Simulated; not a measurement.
# Ru/BeO/Ir: conductance for both polarities

Wanted: the change of resistance of Ru/BeO/Ir with the barrier's polarity. The lower electrode is Ru hcp(0001), the upper one Ir fcc(111); the barrier is BeO wurtzite(0001) (whole bilayers). In the first transport cell, after relaxation, the nearest pair of electrode and barrier is Ru–O at 2.14 Å, along the normal, at the lower face and Ir–Be at 2.51 Å, along the normal, at the upper one. All share a net of side 2.71 Å, which strains the lower electrode by -0.4 %, the upper one by -1.0 % and the barrier by +0.0 %, against typed lattice constants near PBE's. The first steps treat the bulk electrodes alone.

Calculated with an electronic-structure code; PBE DFT, plane waves, PAW files, in the first sound run; inputs show where later runs differ.

### Step 1. The structure

Symmetry: P6_3/mmc, No. 194, hexagonal system. Conventional cell: a = 2.710 Å, b = 2.710 Å, c = 4.301 Å, α = 90.00°, β = 90.00°, γ = 120.00°. Ru has 12 Ru at 2.66 to 2.71 Å nearest.

Structure file:

```cif
data_structure
_symmetry_space_group_name_H-M 'P 1'
_symmetry_Int_Tables_number 1
_cell_length_a 2.7100
_cell_length_b 2.7100
_cell_length_c 4.3010
_cell_angle_alpha 90.000
_cell_angle_beta 90.000
_cell_angle_gamma 120.000
_cell_volume 27.36
loop_
_atom_site_label
_atom_site_type_symbol
_atom_site_fract_x
_atom_site_fract_y
_atom_site_fract_z
_atom_site_occupancy
Ru1 Ru 0.00000 0.00000 0.00000 1
Ru2 Ru 0.33333 0.66667 0.50000 1
```

### Step 2. Layer spacing of the electrode, 2 atoms, electrode Ru hcp(0001)

The electrode is held to the junction's net and relaxed along the normal; its spacing is used for the ideal lead layers.

input.yaml reads:

```yaml
crystal:
  lattice:
    - [2.71, 0.0, 0.0]
    - [-1.355, 2.3469288443, 0.0]
    - [0.0, 0.0, 4.3010404412]
  atoms:
    - { symbol: Ru, position: [0.0, 0.0, 0.0] }
    - { symbol: Ru, position: [0.3333333333, 0.6666666667, 0.5] }
kpoints:
  mp_grid: { grid: [18, 18, 7] }
scf:
  occupations: { method: fermi_dirac, width: 0.1 }
  max_iter: 150
hamiltonian:
  xc: pbe
relax:
  f_tol: 0.01
  max_steps: 40
  cell: { fix: [a, b, angles] }
```

Launch:

```console
$ dft run input.yaml --threads 4 --pin off --max-ram 12288MiB --backend cpu --events-out ev --progress --plain --runs-dir out
```

Numbers of over 12 decimals in the logs are rounded to 6 here.

Log:

```text
Engine: dft, aarch64-unknown-linux-gnu
Pseudopotentials: kind: paw
Pseudopotential: Ru, paw, valence charge 16, recommended cutoff 420 eV (normal), Ru.paw
Functional definition: PBE
  parameter kappa = 0.804
  parameter beta = 0.066725
  exchange = pbe_x(kappa = kappa, mu = beta*pi^2/3)
  correlation = pbe_c(beta = beta)
Crystal: 2 atoms, lattice volume = 27.355 Å³
Basis set: ecut = 420 eV, 537 PW (Γ), exchange–correlation on 40×40×60 points (8 copies of the dense FFT grid, shifted against one another)
Bands: 20, of which v1, the nominal top of the filled ones, is band 16 counted from 1 (15 counted from 0)
Symmetry: 24 space group operations
Space group: P63/mmc (ITA 194), of the structure as read, at distance tolerance 3.0e-5 Å
k-points: 148 of 2268
Non-local potential: Ru, projectors of the file, l = 0: 3, l = 1: 2, l = 2: 2, l = 3: 1
PAW form: soft (Blöchl's): semilocal exchange-correlation on the pseudo side does not see the compensation charge
PAW one-centre angular grid: Ru, 590 points (default); XC on 64 Gauss nodes
Initial density: superposition of atomic densities (neutral atoms: chi_scale 0, normalization atom), corrected by the library's trained network
Initial wavefunctions: pseudopotential atomic-orbital guess
Functional: x = pbe(κ = 0.804, μ = 0.219515), c = pbe(β = 0.066725)
SCF iter   1: F=—  HF=-11757.397726 eV  |F-HF|=—  |Δ(HF+E_count)|=         —  Δρ=6.44e-3  dr2=2.21e-3  ethr=1.77e-3  ⟨swp⟩=5.0  Hψ=11429  notcnv=0
preconditioner: auto → none  [metal: Δε(μ)=0.046 eV  Ē_g=5.777 eV  σ=0.100 eV  W_gap=0.11  n_scr=8 (ndim 8)  ℏωp=28.4 eV  f_vac=0.000  D(μ)=1.73/eV (n_scr^D=22)  sad-step TF]
SCF iter   2: F=—  HF=-11757.400317 eV  |F-HF|=—  |Δ(HF+E_count)|=   2.59e-3  Δρ=3.80e-3  dr2=8.04e-4  ethr=6.91e-6  ⟨swp⟩=2.0  Hψ=6467  notcnv=0
SCF iter   3: F=—  HF=-11757.401412 eV  |F-HF|=—  |Δ(HF+E_count)|=   1.09e-3  Δρ=2.53e-4  dr2=2.86e-6  ethr=2.51e-6  ⟨swp⟩=2.0  Hψ=4073  notcnv=0
SCF iter   4: F=—  HF=-11757.401450 eV  |F-HF|=—  |Δ(HF+E_count)|=   3.81e-5  Δρ=1.00e-4  dr2=4.91e-7  ethr=8.93e-9  ⟨swp⟩=2.0  Hψ=5355  notcnv=0
SCF iter   5: F=—  HF=-11757.401451 eV  |F-HF|=—  |Δ(HF+E_count)|=   8.10e-7  Δρ=2.55e-5  dr2=1.29e-7  ethr=1.54e-9  ⟨swp⟩=2.0  Hψ=5343  notcnv=0
SCF iter   6: F=-11757.401451 eV  HF=-11757.401451 eV  |F-HF|=8.51e-10  |Δ(HF+E_count)|=   4.37e-8  Δρ=3.39e-6  dr2=2.13e-9  ethr=3.13e-10  ⟨swp⟩=4.0  Hψ=9577  notcnv=0
SCF 1 converged in 6 iterations: F = -11757.401451 eV  dr2 = 2.13e-9
  greatest PAW one-centre occupation: 0.998 electrons in one spin orbital (limit 2), on the Ru atom at site 1 (counted from 0), in its partial waves of l = 0
relax step   1: F+E_penalty+E_count = -11757.40145110 eV  Δ(F+E_penalty+E_count) = +0.000e0 eV  max|allowed force component| = 9.252e-18 eV/Å  Δτ_max = 0.0000 Å  P = +2.198 GPa  Ω = 27.355 Å³  fix = [a, b, alpha, beta, gamma]  reactions: a +2.896, b +2.896 GPa  (6 SCF iters, dr2 threshold 1.00e-7 eV, accepted)
Crystal: 2 atoms, lattice volume = 27.417 Å³
Initial density: handed on by an earlier stage of this run
Initial wavefunctions: those handed on with the density
iter 1 solved again at ethr=4.80e-8 eV; its pass at ethr=3.10e-3 eV (dr2=1.54e-5 eV) is discarded
SCF iter   1: F=—  HF=-11757.401420 eV  |F-HF|=—  |Δ(HF+E_count)|=         —  Δρ=2.23e-4  dr2=8.18e-6  ethr=4.80e-8  ⟨swp⟩=3.2  Hψ=15939  notcnv=0
preconditioner: auto → none  [metal: Δε(μ)=0.033 eV  Ē_g=5.759 eV  σ=0.100 eV  W_gap=0.08  n_scr=8 (ndim 8)  ℏωp=28.4 eV  f_vac=0.000  D(μ)=1.73/eV (n_scr^D=22)]
SCF iter   2: F=—  HF=-11757.401455 eV  |F-HF|=—  |Δ(HF+E_count)|=   3.47e-5  Δρ=1.01e-4  dr2=1.02e-6  ethr=2.56e-8  ⟨swp⟩=2.1  Hψ=4074  notcnv=0
iter 3 did not close the SCF: its close was put off for the readings that it lacked (scf_convergence_deferred on its scf_iter line)
SCF iter   3: F=-11757.401455 eV  HF=-11757.401455 eV  |F-HF|=8.17e-9  |Δ(HF+E_count)|=   1.59e-7  Δρ=2.34e-5  dr2=7.67e-8  ethr=3.19e-9  ⟨swp⟩=1.4  Hψ=3674  notcnv=0
iter 4 did not close the SCF: its close was put off for the readings that it lacked (scf_convergence_deferred on its scf_iter line)
SCF iter   4: F=-11757.401455 eV  HF=-11757.401455 eV  |F-HF|=2.78e-10  |Δ(HF+E_count)|=   1.01e-8  Δρ=3.12e-6  dr2=5.57e-10  ethr=2.40e-10  ⟨swp⟩=2.0  Hψ=4221  notcnv=0
iter 5 did not close the SCF: its close was put off for the readings that it lacked (scf_convergence_deferred on its scf_iter line)
SCF iter   5: F=-11757.401455 eV  HF=-11757.401455 eV  |F-HF|=3.64e-12  |Δ(HF+E_count)|=  2.66e-10  Δρ=2.50e-7  dr2=6.90e-12  ethr=1.74e-12  ⟨swp⟩=2.1  Hψ=5032  notcnv=0
SCF iter   6: F=-11757.401455 eV  HF=-11757.401455 eV  |F-HF|=0.00e0  |Δ(HF+E_count)|=    0.00e0  Δρ=4.28e-8  dr2=2.45e-13  ethr=1.00e-12  ⟨swp⟩=1.1  Hψ=6530  notcnv=0
SCF 2 converged in 6 iterations: F = -11757.401455 eV  dr2 = 2.45e-13
relax step   2: F+E_penalty+E_count = -11757.40145506 eV  Δ(F+E_penalty+E_count) = -3.952e-6 eV  max|allowed force component| = 6.708e-17 eV/Å  Δτ_max = 0.0000 Å  P = +1.457 GPa  Ω = 27.417 Å³  energy of the carried Pulay correction = -2.877e-5 eV  fix = [a, b, alpha, beta, gamma]  reactions: a +2.500, b +2.500 GPa  (6 SCF iters, dr2 threshold 2.00e-7 eV, accepted)
Crystal: 2 atoms, lattice volume = 27.390 Å³
iter 1 solved again at ethr=9.80e-9 eV; its pass at ethr=3.10e-3 eV (dr2=3.13e-6 eV) is discarded
SCF iter   1: F=—  HF=-11757.401485 eV  |F-HF|=—  |Δ(HF+E_count)|=         —  Δρ=9.77e-5  dr2=1.56e-6  ethr=9.80e-9  ⟨swp⟩=3.2  Hψ=16048  notcnv=0
preconditioner: auto → none  [metal: Δε(μ)=0.039 eV  Ē_g=5.767 eV  σ=0.100 eV  W_gap=0.10  n_scr=8 (ndim 8)  ℏωp=28.4 eV  f_vac=0.000  D(μ)=1.73/eV (n_scr^D=22)]
iter 2 did not close the SCF: its close was put off for the readings that it lacked (scf_convergence_deferred on its scf_iter line)
SCF iter   2: F=-11757.401521 eV  HF=-11757.401521 eV  |F-HF|=2.85e-8  |Δ(HF+E_count)|=   3.57e-5  Δρ=4.42e-5  dr2=1.94e-7  ethr=4.88e-9  ⟨swp⟩=2.1  Hψ=4098  notcnv=0
iter 3 did not close the SCF: its close was put off for the readings that it lacked (scf_convergence_deferred on its scf_iter line)
SCF iter   3: F=-11757.401521 eV  HF=-11757.401521 eV  |F-HF|=1.45e-9  |Δ(HF+E_count)|=   3.31e-8  Δρ=1.04e-5  dr2=1.49e-8  ethr=6.07e-10  ⟨swp⟩=1.3  Hψ=3514  notcnv=0
iter 4 did not close the SCF: its close was put off for the readings that it lacked (scf_convergence_deferred on its scf_iter line)
SCF iter   4: F=-11757.401521 eV  HF=-11757.401521 eV  |F-HF|=4.91e-11  |Δ(HF+E_count)|=   2.03e-9  Δρ=1.33e-6  dr2=1.02e-10  ethr=4.65e-11  ⟨swp⟩=2.1  Hψ=4249  notcnv=0
iter 5 did not close the SCF: its close was put off for the readings that it lacked (scf_convergence_deferred on its scf_iter line)
SCF iter   5: F=-11757.401521 eV  HF=-11757.401521 eV  |F-HF|=0.00e0  |Δ(HF+E_count)|=  4.73e-11  Δρ=1.16e-7  dr2=1.12e-12  ethr=1.00e-12  ⟨swp⟩=2.1  Hψ=3613  notcnv=0
SCF iter   6: F=-11757.401521 eV  HF=-11757.401521 eV  |F-HF|=3.64e-12  |Δ(HF+E_count)|=    0.00e0  Δρ=2.22e-8  dr2=6.09e-14  ethr=1.00e-12  ⟨swp⟩=1.0  Hψ=6512  notcnv=0
SCF 3 converged in 6 iterations: F = -11757.401521 eV  dr2 = 6.09e-14
relax step   3: F+E_penalty+E_count = -11757.40152099 eV  Δ(F+E_penalty+E_count) = -6.593e-5 eV  max|allowed force component| = 4.626e-17 eV/Å  Δτ_max = 0.0000 Å  P = +1.781 GPa  Ω = 27.390 Å³  energy of the carried Pulay correction = -1.614e-5 eV  fix = [a, b, alpha, beta, gamma]  reactions: a +2.673, b +2.673 GPa  (6 SCF iters, dr2 threshold 2.00e-7 eV, accepted)
Initial wavefunctions: pseudopotential atomic-orbital guess (no wavefunctions were taken with the density)
iter 1 solved again at ethr=1.36e-8 eV; its pass at ethr=3.10e-3 eV (dr2=4.36e-6 eV) is discarded
SCF iter   1: F=—  HF=-11757.401500 eV  |F-HF|=—  |Δ(HF+E_count)|=         —  Δρ=4.25e-6  dr2=9.34e-10  ethr=1.36e-8  ⟨swp⟩=3.0  Hψ=20813  notcnv=0
SCF iter   2: F=—  HF=-11757.401537 eV  |F-HF|=—  |Δ(HF+E_count)|=   3.65e-5  Δρ=2.55e-6  dr2=3.07e-10  ethr=2.92e-12  ⟨swp⟩=3.0  Hψ=7340  notcnv=0
SCF iter   3: F=—  HF=-11757.401537 eV  |F-HF|=—  |Δ(HF+E_count)|=  6.18e-11  Δρ=8.78e-7  dr2=3.02e-11  ethr=1.00e-12  ⟨swp⟩=2.4  Hψ=3898  notcnv=0
iter 4 did not close the SCF: its close was put off for the readings that it lacked (scf_convergence_deferred on its scf_iter line)
SCF iter   4: F=-11757.401537 eV  HF=-11757.401537 eV  |F-HF|=1.82e-12  |Δ(HF+E_count)|=  2.36e-11  Δρ=7.26e-8  dr2=7.61e-13  ethr=1.00e-12  ⟨swp⟩=1.0  Hψ=2960  notcnv=0
iter 5 did not close the SCF: its close was put off for the readings that it lacked (scf_convergence_deferred on its scf_iter line)
SCF iter   5: F=-11757.401537 eV  HF=-11757.401537 eV  |F-HF|=1.82e-12  |Δ(HF+E_count)|=    0.00e0  Δρ=2.89e-8  dr2=1.13e-13  ethr=1.00e-12  ⟨swp⟩=1.0  Hψ=2960  notcnv=0
iter 6 did not close the SCF: its close was put off for the readings that it lacked (scf_convergence_deferred on its scf_iter line)
SCF iter   6: F=-11757.401537 eV  HF=-11757.401537 eV  |F-HF|=1.82e-12  |Δ(HF+E_count)|=  1.82e-12  Δρ=5.36e-9  dr2=2.91e-15  ethr=1.00e-12  ⟨swp⟩=1.0  Hψ=2960  notcnv=0
iter 7 did not close the SCF: its close was put off for the readings that it lacked (scf_convergence_deferred on its scf_iter line)
SCF iter   7: F=-11757.401537 eV  HF=-11757.401537 eV  |F-HF|=0.00e0  |Δ(HF+E_count)|=  3.64e-12  Δρ=9.86e-10  dr2=1.01e-16  ethr=1.00e-12  ⟨swp⟩=1.0  Hψ=2960  notcnv=0
SCF iter   8: F=-11757.401537 eV  HF=-11757.401537 eV  |F-HF|=1.82e-12  |Δ(HF+E_count)|=    0.00e0  Δρ=1.70e-10  dr2=1.87e-18  ethr=1.00e-12  ⟨swp⟩=2.0  Hψ=8310  notcnv=0
SCF 4 converged in 8 iterations: F = -11757.401537 eV  dr2 = 1.87e-18
relax step   4: F+E_penalty+E_count = -11757.40153685 eV  Δ(F+E_penalty+E_count) = -1.586e-5 eV  max|allowed force component| = 5.551e-17 eV/Å  Δτ_max = 0.0000 Å  P = +1.780 GPa  Ω = 27.390 Å³  fix = [a, b, alpha, beta, gamma]  reactions: a +2.672, b +2.672 GPa  stress off target by 4.46e-3 GPa on what of the cell is left free  SCF on the basis re-selected at this cell (its energy is not comparable with the rows above)  (8 SCF iters)
basis re-selected at this cell: Δ(F+E_penalty+E_count) = -1.586e-5 eV, ΔP = -0.001 GPa vs the last step (what re-selecting the basis moved, of the pressure what is left beyond the Pulay correction that the steps carried, after the strain that the cell walked since its last selection, with what the two solves' SCF thresholds leave and, on support functions, any second-order correction that the steps lacked; it is no m [...]
SCF converged after 8 iterations
Free energy (F): -11757.401537 eV
Harris-Foulkes:  -11757.401537 eV  (|F-HF|=1.82e-12)
Internal energy: -11757.344706 eV  (E = F + TS)
E sigma→0 (E₀):  -11757.373122 eV
Entropy (-TS):   -0.056831 eV (-28.415 meV/atom)
Fermi energy:    23.287237 eV
--- Per-component energies (eV) ---
  E_band       = -113.147444
  E_kinetic    = 1028.130110
  E_local      = -2533.222420  (includes V_loc(G=0)·N_el)
  E_nonlocal   = 685.872066
  E_hartree    = 813.874049
  E_xc         = -381.164941
  E_vxc        = -478.551838  (∫ρ·V_xc dr)
  E_paw        = -6921.332383  (= ΣΔE_a)
  E_vpaw       = -443.123075  (= ΣTr[D̂ρ^β])
  E_aug_tail   = -0.000384  (compensation charges beyond the density's cutoff)
  E_ewald      = -4449.500803
  E_smearing   = -0.056831  (= −TS)
  E_closure    = -0.000000  (closes the sum)
  Σ components = -11757.401537   (vs F -11757.401537, Δ=0.00e0)
--- Forces (eV/Å), atoms counted from 1 ---
  atom   1  Ru     0.00000000     0.00000000    -0.00000000
  atom   2  Ru    -0.00000000    -0.00000000     0.00000000
  max |Σ_I F_I| component: 1.85e-17 eV/Å
--- Stress (GPa, compression-positive) ---
        2.671904       0.000000       0.000000
        0.000000       2.671904      -0.000000
        0.000000      -0.000000      -0.004455
  P = ⅓ Tr σ = 1.7798 GPa (17.798 kbar)
--- Band table (eV; the first three rows and the last of 148) ---
  k-point 0: bands = [... 12 lower, 20.8464, 21.3780, 21.3780, 21.9343, 21.9343, 24.4453, 24.4453, 24.5078]
  k-point 1: bands = [... 12 lower, 20.7390, 21.2522, 21.2522, 22.2225, 22.2225, 23.7866, 24.4502, 24.4502]
  k-point 2: bands = [... 12 lower, 20.4960, 20.9635, 20.9635, 22.2974, 22.8381, 22.8381, 24.3683, 24.3683]
  k-point 147: bands = [... 12 lower, 20.5794, 20.5794, 21.9904, 22.3352, 24.4893, 24.4893, 31.5636, 31.5636]
--- Relaxed structure (3 steps of the walk, 3 accepted, 1 SCFs on fresh bases) ---
  F+E_penalty+E_count = -11757.40153685 eV   max|allowed force component| = 5.551e-17 eV/Å   (the final SCF, on the basis selected at the relaxed cell)
  cell:  # Å, volume = 27.3899 Å³
    - [2.710000, 0, 0]
    - [-1.355000, 2.346929, 0]
    - [0, 0, 4.306475]
  atoms:
    - { symbol: Ru, position: [9.251858539620026e-18, -5.0885221963063406e-17, 0] }
    - { symbol: Ru, position: [0.333333, 0.666667, 0.5] }
```

The job ended after 4.7 s (4 threads of Arm Neoverse V1, shared host; peak memory 0.37 GiB).

The steps of the relaxation:

```csv
step,energy less that of the first step (eV),largest force component (eV/Å),pressure (GPa),volume (Å³)
1,0.0000,0.0000,2.20,27.36
2,0.0000,0.0000,1.46,27.42
3,-0.0001,0.0000,1.78,27.39
4*,-0.0001,0.0000,1.78,27.39
```

Relaxation steps marked * repeat the geometry before them on a plane-wave basis chosen anew for their cell, so energy and pressure can jump there.

The run keeps the 24 symmetry operations that it works with, so distortions that break them were not tested.

```csv
"conventional cell, symmetrised",before,after,change
a (Å),2.710,2.710,+0.0 %
b (Å),2.710,2.710,+0.0 %
c (Å),4.301,4.306,+0.1 %
volume (Å³/atom),13.68,13.69,+0.1 %
```

Final coordinates:

```cif
data_structure
_symmetry_space_group_name_H-M 'P 1'
_symmetry_Int_Tables_number 1
_cell_length_a 2.7100
_cell_length_b 2.7100
_cell_length_c 4.3065
_cell_angle_alpha 90.000
_cell_angle_beta 90.000
_cell_angle_gamma 120.000
_cell_volume 27.39
loop_
_atom_site_label
_atom_site_type_symbol
_atom_site_fract_x
_atom_site_fract_y
_atom_site_fract_z
_atom_site_occupancy
Ru1 Ru 0.00000 0.00000 0.00000 1
Ru2 Ru 0.33333 0.66667 0.50000 1
```

This step gave:

```
free energy  : -11757.4015 eV
Fermi energy : 23.29 eV
pressure     : 1.780 GPa
```

The cell grew by 0.1 % in volume.

### Step 3. The strained electrode, 3 atoms, electrode Ir fcc(111)

System of this step: Ir. The structure is trigonal, space group R-3m (No. 166). Conventional cell: a = 2.710 Å, b = 2.710 Å, c = 6.748 Å, α = 90.00°, β = 90.00°, γ = 120.00°. Nearest to Ir lie 12 Ir at 2.71 to 2.74 Å.

The electrode is held to the junction's net and relaxed along the normal; its spacing is used for the ideal lead layers.

input.yaml, the sections that differ from step 2:

```yaml
crystal:
  lattice:
    - [2.71, 0.0, 0.0]
    - [-1.355, 2.3469288443, 0.0]
    - [0.0, 0.0, 6.7484802209]
  atoms:
    - { symbol: Ir, position: [0.0, 0.0, 0.0] }
    - { symbol: Ir, position: [0.3333333333, 0.6666666667, 0.3333333333] }
    - { symbol: Ir, position: [0.6666666667, 0.3333333333, 0.6666666667] }
kpoints:
  mp_grid: { grid: [18, 18, 5] }
# scf, hamiltonian, relax: as in step 2
```

Log:

```text
[...]
Crystal: 3 atoms, lattice volume = 42.922 Å³
Basis set: ecut = 420 eV, 857 PW (Γ), exchange–correlation on 40×40×96 points (8 copies of the dense FFT grid, shifted against one another)
Bands: 31, of which v1, the nominal top of the filled ones, is band 26 counted from 1 (25 counted from 0)
Symmetry: 36 space group operations
[...]
k-points: 165 of 1620
[...]
SCF iter   1: F=—  HF=-35805.950165 eV  |F-HF|=—  |Δ(HF+E_count)|=         —  Δρ=3.92e-3  dr2=9.22e-4  ethr=1.77e-3  ⟨swp⟩=5.0  Hψ=17141  notcnv=0
[...]
SCF iter   6: F=-35805.955147 eV  HF=-35805.955147 eV  |F-HF|=2.18e-10  |Δ(HF+E_count)|=   1.00e-9  Δρ=1.52e-6  dr2=4.95e-10  ethr=1.97e-11  ⟨swp⟩=1.9  Hψ=15637  notcnv=0
SCF 1 converged in 6 iterations: F = -35805.955147 eV  dr2 = 4.95e-10
[...]
relax step   1: F+E_penalty+E_count = -35805.95514740 eV  Δ(F+E_penalty+E_count) = +0.000e0 eV  max|allowed force component| = 1.374e-27 eV/Å  Δτ_max = 0.0000 Å  P = +5.132 GPa  Ω = 42.922 Å³  fix = [a, b, alpha, beta, gamma]  reactions: a +7.999, b +7.999 GPa  (6 SCF iters, dr2 threshold 1.00e-7 eV, accepted)
Crystal: 3 atoms, lattice volume = 42.821 Å³
[...]
SCF iter   6: F=-35805.955067 eV  HF=-35805.955067 eV  |F-HF|=0.00e0  |Δ(HF+E_count)|=  7.28e-12  Δρ=5.69e-8  dr2=5.41e-13  ethr=1.00e-12  ⟨swp⟩=1.0  Hψ=10890  notcnv=0
SCF 2 converged in 6 iterations: F = -35805.955067 eV  dr2 = 5.41e-13
relax step   2: F+E_penalty+E_count = -35805.95506660 eV  Δ(F+E_penalty+E_count) = +8.079e-5 eV  max|allowed force component| = 3.513e-28 eV/Å  Δτ_max = 0.0000 Å  P = +5.968 GPa  Ω = 42.821 Å³  energy of the carried Pulay correction = +5.161e-5 eV  fix = [a, b, alpha, beta, gamma]  (6 SCF iters, dr2 threshold 3.00e-7 eV, rejected (line search))
Crystal: 3 atoms, lattice volume = 42.885 Å³
[...]
SCF iter   6: F=-35805.955236 eV  HF=-35805.955236 eV  |F-HF|=7.28e-12  |Δ(HF+E_count)|=    0.00e0  Δρ=3.67e-8  dr2=2.48e-13  ethr=1.00e-12  ⟨swp⟩=4.0  Hψ=20276  notcnv=0
SCF 3 converged in 6 iterations: F = -35805.955236 eV  dr2 = 2.48e-13
relax step   3: F+E_penalty+E_count = -35805.95523629 eV  Δ(F+E_penalty+E_count) = -8.889e-5 eV  max|allowed force component| = 2.447e-29 eV/Å  Δτ_max = 0.0000 Å  P = +5.438 GPa  Ω = 42.885 Å³  energy of the carried Pulay correction = +1.901e-5 eV  fix = [a, b, alpha, beta, gamma]  reactions: a +8.160, b +8.160 GPa  (6 SCF iters, accepted)
[...]
SCF iter   7: F=-35805.955214 eV  HF=-35805.955214 eV  |F-HF|=1.46e-11  |Δ(HF+E_count)|=  7.28e-12  Δρ=5.12e-10  dr2=3.60e-17  ethr=1.00e-12  ⟨swp⟩=2.0  Hψ=12057  notcnv=0
SCF 4 converged in 7 iterations: F = -35805.955214 eV  dr2 = 3.60e-17
relax step   4: F+E_penalty+E_count = -35805.95521364 eV  Δ(F+E_penalty+E_count) = +2.265e-5 eV  max|allowed force component| = 2.118e-29 eV/Å  Δτ_max = 0.0000 Å  P = +5.439 GPa  Ω = 42.885 Å³  fix = [a, b, alpha, beta, gamma]  reactions: a +8.160, b +8.160 GPa  stress off target by 2.37e-3 GPa on what of the cell is left free  SCF on the basis re-selected at this cell (its energy is not comparable with the rows above)  (7 SCF iters)
basis re-selected at this cell: Δ(F+E_penalty+E_count) = +2.265e-5 eV, ΔP = +0.001 GPa vs the last step (what re-selecting the basis moved, of the pressure what is left beyond the Pulay correction that the steps carried, after the strain that the cell walked since its last selection, with what the two solves' SCF thresholds leave and, on support functions, any second-order correction that the steps lacked; it is no m [...]
SCF converged after 7 iterations
Free energy (F): -35805.955214 eV
[...]
Internal energy: -35805.864560 eV  (E = F + TS)
E sigma→0 (E₀):  -35805.909887 eV
Entropy (-TS):   -0.090653 eV (-30.218 meV/atom)
Fermi energy:    25.481309 eV
[...]
--- Stress (GPa, compression-positive) ---
        8.160275       0.000000      -0.000000
       -0.000000       8.160275      -0.000000
       -0.000000      -0.000000      -0.002370
  P = ⅓ Tr σ = 5.4394 GPa (54.394 kbar)
--- Relaxed structure (3 steps of the walk, 2 accepted, 1 SCFs on fresh bases) ---
[...]
cell:  # Å, volume = 42.8846 Å³
    - [2.710000, 0, 0]
    - [-1.355000, 2.346929, 0]
    - [0, 0, 6.742673]
  atoms:
    - { symbol: Ir, position: [0, 0, 0] }
    - { symbol: Ir, position: [0.333333, 0.666667, 0.333333] }
    - { symbol: Ir, position: [0.666667, 0.333333, 0.666667] }
```

It took 8.6 s on 4 threads; peak memory 0.46 GiB; 33 s of CPU time.

Little changed from the start: no atom moved by 0.005 Å and no cell edge by 0.1 %.

This step gave:

```
free energy  : -35805.9552 eV
Fermi energy : 25.48 eV
pressure     : 5.439 GPa
```

[end of part 1 of 6]

[Logs are printed without paths, hosts, clocks, repeated set-up lines and the standing remarks that a program may print on its own settings, such as how far it seeks lower states.]

[Hosts, paths, dates, database ids (printed as entryN), source tags and the programs' standing remarks are cut or masked in the printed files.]
